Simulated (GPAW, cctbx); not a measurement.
# By hand: from a DFT structure factor to an extinction distance in anatase TiO2

anatase TiO2, I4_1/amd (no. 141, origin choice 1), a = 3.8090 Å, b = 3.8090 Å, c = 9.7026 Å, α = 90.00°, β = 90.00°, γ = 90.00°.

```csv
atom,mult.,x,y,z
Ti1,4,0,0,0
O1,8,0,0,0.2066
```

The start was typed in with rough parameters and relaxed.

A DFT run (GPAW, PBE, 550 eV, 5×5×5 k-points, Fermi–Dirac width 0.05 eV) gives the static X-ray structure factor of 112 as 23.294 e for the conventional cell; superposed free atoms give 25.682 e. **Problem.** Find the Fourier component V of the crystal potential and the two-beam extinction distance at 300 kV in both cases, then the holographic phase shift per nanometre.

## 1. Geometry

The cell volume is Ω = 140.77 Å³ and d(112) = 2.3548 Å, so g = 1/d = 0.4247 Å⁻¹.

## 2. The nuclei

Electrons feel nuclei as well as electrons, so the nuclear charges are summed with the same phases.

Phase sums Σ exp(2πi h·x), turned so that the total is real and positive: Ti +4.000, O -6.838. Then F_Z = 22 × (+4.000) + 8 × (-6.838) = 33.30 e. The electron term has the same sign for this reflection.

## 3. Mott–Bethe

Poisson's equation, term by term, gives V = (e/4πε₀)(F_Z − F)/(πΩg²), with e/4πε₀ = 14.3996 V Å.

The prefactor is 14.3996 × 2.3548²/(π × 140.77) = 0.18055 V per electron. Free atoms: (33.30 − 25.682) × 0.18055 = 1.375 V. Crystal: (33.30 − 23.294) × 0.18055 = 1.806 V. F changes by -9.30 % and V by +31.4 %: the same 2.39 e is measured against F_Z − F = 7.6 e in place of F = 25.7 e.

## 4. Extinction distance

In the two-beam case ξ = 1/(λU) with U = 2γm₀eV/h², that is ξ = 150.41 V Å²/(γλV).

At 300 kV, λ = 0.01969 Å and γ = 1.5871. Free atoms: ξ = 3502 Å. Crystal: ξ = 2666 Å. The thickness fringes go as sin²(πt/ξ), so the two patterns slip by a quarter of a period when t|1/ξ₁ − 1/ξ₀| = 1/4, at t ≈ 279 nm. Thermal motion, absorption and many-beam coupling, left out here, change a real pattern.

## 5. Phase shift

A slab run (normal [001], unrelaxed) gives a mean inner potential of 13.40 V; free atoms give 17.00 V. The phase shift is φ = C_E V₀ t, with C_E = (2π/λE)(E + m₀c²)/(E + 2m₀c²).

C_E = 6.526 × 10⁻³ rad/(V nm). The shift is 0.0875 rad/nm in the crystal and 0.1110 rad/nm for free atoms. A sample 50 nm thick gives φ = 4.37 rad; read with the free-atom value it would seem 39.4 nm thick.

## 6. Answer

V(112) is 1.81 V against 1.37 V, and ξ is 2666 against 3502 Å. The phase shift is 0.087 rad/nm, and free atoms would misjudge a thickness by -21 %. Limits: static atoms, two beams; no Hubbard U on Ti.

Measured cost of this study's runs, whether or not they are used above (TiO2), on shared hosts:

| program | run | level | atoms | k-mesh | cutoff | hardware | wall time |
| --- | --- | --- | --- | --- | --- | --- | --- |
| GPAW | relaxation | PBE | 6 | 5×5×5 | 900 eV | 4 MPI ranks of Arm Neoverse V1 | 1.7 min |
| GPAW | SCF and density | PBE | 6 | 5×5×5 | 550 eV | 4 MPI ranks of Arm Neoverse V1 | 19 s |
| cctbx | structure factors | – | – | – | – | 1 thread of Arm Neoverse V1 | 0.41 s |
| GPAW | slab of the crystal | PBE | – | 4×4×1 | 550 eV | 4 MPI ranks of Arm Neoverse V1 | 54 s |

Each time is that of one step. Some steps read the files of earlier runs, which need not all be listed here.

[Outputs are excerpts: Python notices, other lines and further rows are left out; steps that failed or that the build refused (PBEsol, TPSS) are not shown.]

[Logs are printed without paths, hosts, clocks, repeated set-up lines and the standing remarks that a program may print on its own settings, such as how far it seeks lower states.]
